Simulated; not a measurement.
Computed results, one entry a study.

```xyz
16
Lattice="3.840 0.000 0.000 0.000 8.146 0.000 0.000 0.000 24.503" Properties=species:S:1:pos:R:3 subject="Simulated STM of Ir(110)-(3x1)-Au, longbridge site" method="plane-wave DFT, PBE-D3(BJ), built-in PAW; Tersoff-Hamann images (and 1 further level or step)" program="unnamed code" settings_of_one_run="cutoff 420 eV, 16×8×1 k-mesh, Fermi-Dirac occupations, smearing width 0.05 eV, surface Ir(110)-(3x1)-Au, longbridge site, biases (-0.1, -0.5, -1, 0.1, 0.5, 1) V, heights (3, 5) Å, PAW set soft 2" cost="4 runs, 8.9 min in all on 4 threads of Intel Xeon Platinum 8488C (Sapphire Rapids), shared host (the runs of this entry)" notes="The program’s warnings: k point list ram cut and xc potential rough in thin density. Windows of 0.1 eV or less hold few states of the mesh, so their images are sensitive to sampling. The in-plane cell was held at the value typed in, not relaxed. Spin-orbit coupling is left out, which matters for the bands of elements this heavy." work_function="4.89 eV" filled_states_sample_bias_minus_0p1_v_setpoint_the_mean_density_at_3_a="corrugation 1.5 Å, highest over Ir" filled_states_sample_bias_minus_0p1_v_setpoint_the_mean_density_at_5_a="corrugation 1.0 Å, highest over Ir" filled_states_sample_bias_minus_0p5_v_setpoint_the_mean_density_at_3_a="corrugation 1.9 Å, highest over Au" filled_states_sample_bias_minus_0p5_v_setpoint_the_mean_density_at_5_a="corrugation 1.3 Å, highest over Au" filled_states_sample_bias_minus_1_v_setpoint_the_mean_density_at_3_a="corrugation 1.9 Å, highest over Au" filled_states_sample_bias_minus_1_v_setpoint_the_mean_density_at_5_a="corrugation 1.2 Å, highest over Au" empty_states_sample_bias_plus_0p1_v_setpoint_the_mean_density_at_3_a="corrugation 1.5 Å, highest over Ir" empty_states_sample_bias_plus_0p1_v_setpoint_the_mean_density_at_5_a="corrugation 0.99 Å, highest over Ir" empty_states_sample_bias_plus_0p5_v_setpoint_the_mean_density_at_3_a="corrugation 1.6 Å, highest over Au" empty_states_sample_bias_plus_0p5_v_setpoint_the_mean_density_at_5_a="corrugation 1.2 Å, highest over Ir" empty_states_sample_bias_plus_1_v_setpoint_the_mean_density_at_3_a="corrugation 1.6 Å, highest over Au" empty_states_sample_bias_plus_1_v_setpoint_the_mean_density_at_5_a="corrugation 1.3 Å, highest over Au"
Ir    0.000    0.000    8.500
Ir    0.000    2.715    8.500
Ir    0.000    5.431    8.500
Ir    1.920    1.358    9.858
Ir    1.920    4.073    9.858
Ir    1.920    6.788    9.858
Ir    0.000    0.000   11.154
Ir    0.000    2.716   11.149
Ir    0.000    5.430   11.149
Ir    1.920    1.361   12.606
Ir    1.920    4.073   12.663
Ir    1.920    6.785   12.606
Ir    0.000    0.000   13.838
Ir    0.000    2.720   13.787
Ir    0.000    5.426   13.787
Au    1.920    0.000   15.627
```

[Logs are printed without paths, hosts, clocks, repeated set-up lines and the standing remarks that a program may print on its own settings, such as how far it seeks lower states.]

[Hosts, paths, dates, database ids (printed as entryN), source tags and the programs' standing remarks are cut or masked in the printed files.]
